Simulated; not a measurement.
# P on W(100): change of the work function, part 2 of 2

Wanted: Δφ(θ) for P/W(100), starting from the hollow site.

Plane-wave DFT, PBE, built-in PAW.

So far, work function, upper face (eV): step 2 (the clean slab) 4.14; step 3 (46 atoms, coverage 0.111 ML, cell 3x3) 4.29; step 4 (21 atoms, coverage 0.25 ML, cell 2x2) 4.33.

### 5. The covered slab, k-mesh 6×6×1, coverage 0.5 ML

System of this step: PW10 (P/W(100)). The cell holds 22 atoms: 20 W and 2 P. Cell: a = 6.320 Å, b = 6.320 Å, c = 25.872 Å, α = 90.0°, β = 90.0°, γ = 90.0°. Vacuum lies along c.

File input.yaml:

```yaml
crystal:
  lattice:
    - [6.32, 0.0, 0.0]
    - [0.0, 6.32, 0.0]
    - [0.0, 0.0, 25.8724915487]
  atoms:
    - { symbol: W, position: [0.0, 0.0, 0.3478598102] }
    - { symbol: W, position: [0.25, 0.25, 0.4089285324] }
    - { symbol: W, position: [0.0, 0.0, 0.4699651189] }
    - { symbol: W, position: [0.25, 0.25, 0.5335313726] }
    - { symbol: W, position: [0.0, 0.0, 0.5888186799] }
    - { symbol: W, position: [0.0, 0.5, 0.3478598102] }
    - { symbol: W, position: [0.25, 0.75, 0.4089285324] }
    - { symbol: W, position: [0.0, 0.5, 0.4699651189] }
    - { symbol: W, position: [0.25, 0.75, 0.5335313726] }
    - { symbol: W, position: [0.0, 0.5, 0.5888186799] }
    - { symbol: W, position: [0.5, 0.0, 0.3478598102] }
    - { symbol: W, position: [0.75, 0.25, 0.4089285324] }
    - { symbol: W, position: [0.5, 0.0, 0.4699651189] }
    - { symbol: W, position: [0.75, 0.25, 0.5335313726] }
    - { symbol: W, position: [0.5, 0.0, 0.5888186799] }
    - { symbol: W, position: [0.5, 0.5, 0.3478598102] }
    - { symbol: W, position: [0.75, 0.75, 0.4089285324] }
    - { symbol: W, position: [0.5, 0.5, 0.4699651189] }
    - { symbol: W, position: [0.75, 0.75, 0.5335313726] }
    - { symbol: W, position: [0.5, 0.5, 0.5888186799] }
    - { symbol: P, position: [0.25, 0.25, 0.6521401898] }
    - { symbol: P, position: [0.75, 0.75, 0.6521401898] }
kpoints:
  mp_grid: { grid: [6, 6, 1] }
hamiltonian:
  xc: pbe
scf:
  occupations: { method: fermi_dirac, width: 0.1 }
  convergence: { dr2_threshold: 1.0e-08 }
efield:
  axis: 3
  dipole_correction: true
  ramp_position: 0.97
  ramp_width: 0.06
relax:
  f_tol: 0.02
  max_steps: 60
  constraints: [{ sites: [0, 1, 5, 6, 10, 11, 15, 16] }]
output:
  dos: { projected: true, e_range: [-8, 4] }
  write_potential: true
  write_density: true
  volumetric_format: npy
  elf: true
```

Run with:

```
$ dft run input.yaml --threads 4 --pin off --max-ram 16384MiB --backend cpu --events-out ev --progress --plain --runs-dir out
```

The job ended after 6.7 min (4 threads of Arm Neoverse V1, shared host; peak memory 4.3 GiB; 26 min of CPU time).

The steps of the relaxation:

```tsv
step	energy less that of the first step (eV)	largest force component (eV/Å)
1	0.0000	3.3568
2	-1.7680	2.1545
3	-2.3626	0.6834
4	-2.4117	0.2178
5	-2.4434	0.1522
6	-2.4448	0.0199
```

The run keeps the 16 symmetry operations that it works with, so distortions that break them were not tested.

The atoms that moved most (Å):

```tsv
atom	dx	dy	dz	length
P21	0.000	0.000	-0.501	0.501
P22	0.000	0.000	-0.501	0.501
W4	0.000	0.000	-0.079	0.079
W19	0.000	0.000	-0.079	0.079
W20	0.000	0.000	0.078	0.078
W5	0.000	0.000	0.078	0.078
W15	0.000	0.000	0.078	0.078
W10	0.000	0.000	0.078	0.078
```

Final coordinates:

```xyz
22
Lattice="6.3200 0.0000 0.0000 0.0000 6.3200 0.0000 0.0000 0.0000 25.8725" Properties=species:S:1:pos:R:3
W     0.0000    0.0000    9.0000
W     1.5800    1.5800   10.5800
W     0.0000    0.0000   12.1658
W     1.5800    1.5800   13.7252
W     0.0000    0.0000   15.3121
W     0.0000    3.1600    9.0000
W     1.5800    4.7400   10.5800
W     0.0000    3.1600   12.1658
W     1.5800    4.7400   13.7936
W     0.0000    3.1600   15.3121
W     3.1600    0.0000    9.0000
W     4.7400    1.5800   10.5800
W     3.1600    0.0000   12.1658
W     4.7400    1.5800   13.7936
W     3.1600    0.0000   15.3121
W     3.1600    3.1600    9.0000
W     4.7400    4.7400   10.5800
W     3.1600    3.1600   12.1658
W     4.7400    4.7400   13.7252
W     3.1600    3.1600   15.3121
P     1.5800    1.5800   16.3715
P     4.7400    4.7400   16.3715
```

The relaxation took 6 steps and lowered the energy by 2.4 eV; the largest force on the free atoms ends at 0.020 eV/Å.

The covered face has 4.32 eV, +0.18 eV against the clean one; the bare back face has moved by +0.01 eV, a measure of how thin the slab is.

### 6. The covered slab, k-mesh 12×12×1, coverage 1 ML

System of this step: PW5 (P/W(100)). The cell holds 6 atoms: 5 W and 1 P. Cell: a = 3.160 Å, b = 3.160 Å, c = 25.872 Å, α = 90.0°, β = 90.0°, γ = 90.0°. Vacuum lies along c.

input.yaml, the sections that differ from step 5:

```yaml
crystal:
  lattice:
    - [3.16, 0.0, 0.0]
    - [0.0, 3.16, 0.0]
    - [0.0, 0.0, 25.8724915487]
  atoms:
    - { symbol: W, position: [0.0, 0.0, 0.3478598102] }
    - { symbol: W, position: [0.5, 0.5, 0.4089285324] }
    - { symbol: W, position: [0.0, 0.0, 0.4699651189] }
    - { symbol: W, position: [0.5, 0.5, 0.5335313726] }
    - { symbol: W, position: [0.0, 0.0, 0.5888186799] }
    - { symbol: P, position: [0.5, 0.5, 0.6521401898] }
kpoints:
  mp_grid: { grid: [12, 12, 1] }
relax:
  f_tol: 0.02
  max_steps: 60
  constraints: [{ sites: [0, 1] }]
output:
  write_potential: true
  write_density: true
  volumetric_format: npy
# hamiltonian, scf, efield: as in step 5
```

It took 41 s on 4 threads; peak memory 0.68 GiB.

Step by step:

```tsv
step	energy less that of the first step (eV)	largest force component (eV/Å)
1	0.0000	2.8150
2	-0.6099	1.0595
3	-0.6920	0.4709
4	-0.7073	0.2506
5	-0.7154	0.0113
```

The run keeps the 8 symmetry operations that it works with, so distortions that break them were not tested.

The atoms that moved most (Å):

```tsv
atom	dx	dy	dz	length
P6	0.000	0.000	-0.353	0.353
W5	0.000	0.000	0.170	0.170
W4	0.000	0.000	-0.064	0.064
W3	0.000	0.000	0.032	0.032
```

The relaxed structure:

```xyz
6
Lattice="3.1600 0.0000 0.0000 0.0000 3.1600 0.0000 0.0000 0.0000 25.8725" Properties=species:S:1:pos:R:3
W     0.0000    0.0000    9.0000
W     1.5800    1.5800   10.5800
W     0.0000    0.0000   12.1912
W     1.5800    1.5800   13.7400
W     0.0000    0.0000   15.4046
P     1.5800    1.5800   16.5196
```

Running mean over 1.58 Å of the planar mean; the ramp of the sawtooth is left out. The electron's electrostatic potential energy less the Fermi level by z:

```tsv
z (Å)	electron's electrostatic potential energy less the Fermi level (eV)
3.5	4.21
4.0	4.21
4.5	4.21
5.0	4.20
5.5	4.18
6.0	4.12
6.5	3.93
7.0	3.38
7.5	1.68
8.0	-2.56
8.5	-7.93
9.0	-11.2
9.5	-12.1
10.0	-12.3
10.5	-12.4
11.0	-12.3
11.5	-12.3
12.0	-12.5
12.5	-12.8
13.0	-13.0
13.5	-12.8
14.0	-12.2
14.5	-12.0
15.0	-12.7
15.5	-14.5
16.0	-14.5
16.5	-10.9
17.0	-5.37
17.5	0.0393
18.0	3.41
18.5	4.38
19.0	4.60
19.5	4.65
20.0	4.66
20.5	4.67
21.0	4.67
21.5	4.67
22.0	4.67
22.5	4.67
```

The relaxation took 5 steps and lowered the energy by 0.72 eV; the largest force on the free atoms ends at 0.011 eV/Å.

The covered face has 4.67 eV, +0.53 eV against the clean one; the bare back face has moved by -0.04 eV, a measure of how thin the slab is.

### 7. Work function against coverage

This step: plane-wave DFT, PBE, built-in PAW; work function against coverage.

The runs are now put side by side.

Numbers from this step:

* work function of the clean face: 4.140 eV
* largest change of the work function: 0.5262 eV

The work function of the covered face by coverage:

```tsv
coverage (adsorbates/nm²)	work function of the covered face (eV)
0.00	4.14
1.11	4.29
2.50	4.33
5.01	4.32
10.01	4.67
```

The dipole per adsorbate comes from the change of the cell's dipole. Coverage, by row:

```tsv
coverage (1/nm²)	coverage (ML)	work function (eV)	change (eV)	dipole per adsorbate, positive end outwards (debye)	mean height of the added atoms over the highest substrate atom (Å)
1.113	0.1111	4.287	0.1463	-0.359	1.017
2.504	0.25	4.328	0.188	-0.208	1.03
5.007	0.5	4.32	0.1793	-0.09	1.059
10.01	1	4.666	0.5262	-0.15	1.115
```

### 8. Outcome

* work function of the clean face: 4.14 eV
* work function at 0.11 ML: 4.29 eV
* work function at 0.25 ML: 4.33 eV
* work function at 0.5 ML: 4.32 eV
* work function at 1 ML: 4.67 eV
* dipole per adsorbate at 0.11 ML, positive end outwards: -0.36 D

**Reading.** At the lowest coverage P changes the work function of W(100) by under 0.15 eV, within the error of so thin a slab; the largest change, +0.53 eV, comes at higher coverage. The dipole per adsorbate falls from 0.36 to 0.15 D as the layer fills. Neighbouring dipoles depolarise each other, and heights and bonding change with coverage too. The slab has 5 layers, at the tabulated experimental lattice constant, one starting site was run, and quantum-size effects of a slab this thin can reach one or two tenths of an eV.

[Logs are printed without paths, hosts, clocks, repeated set-up lines and the standing remarks that a program may print on its own settings, such as how far it seeks lower states.]

[Hosts, paths, dates, database ids (printed as entryN), source tags and the programs' standing remarks are cut or masked in the printed files.]

[Maps of the electrostatic potential energy from the program leave out the sawtooth potential of an applied field or a dipole correction, so their vacuum need not be flat; planar profiles and work functions include it.]
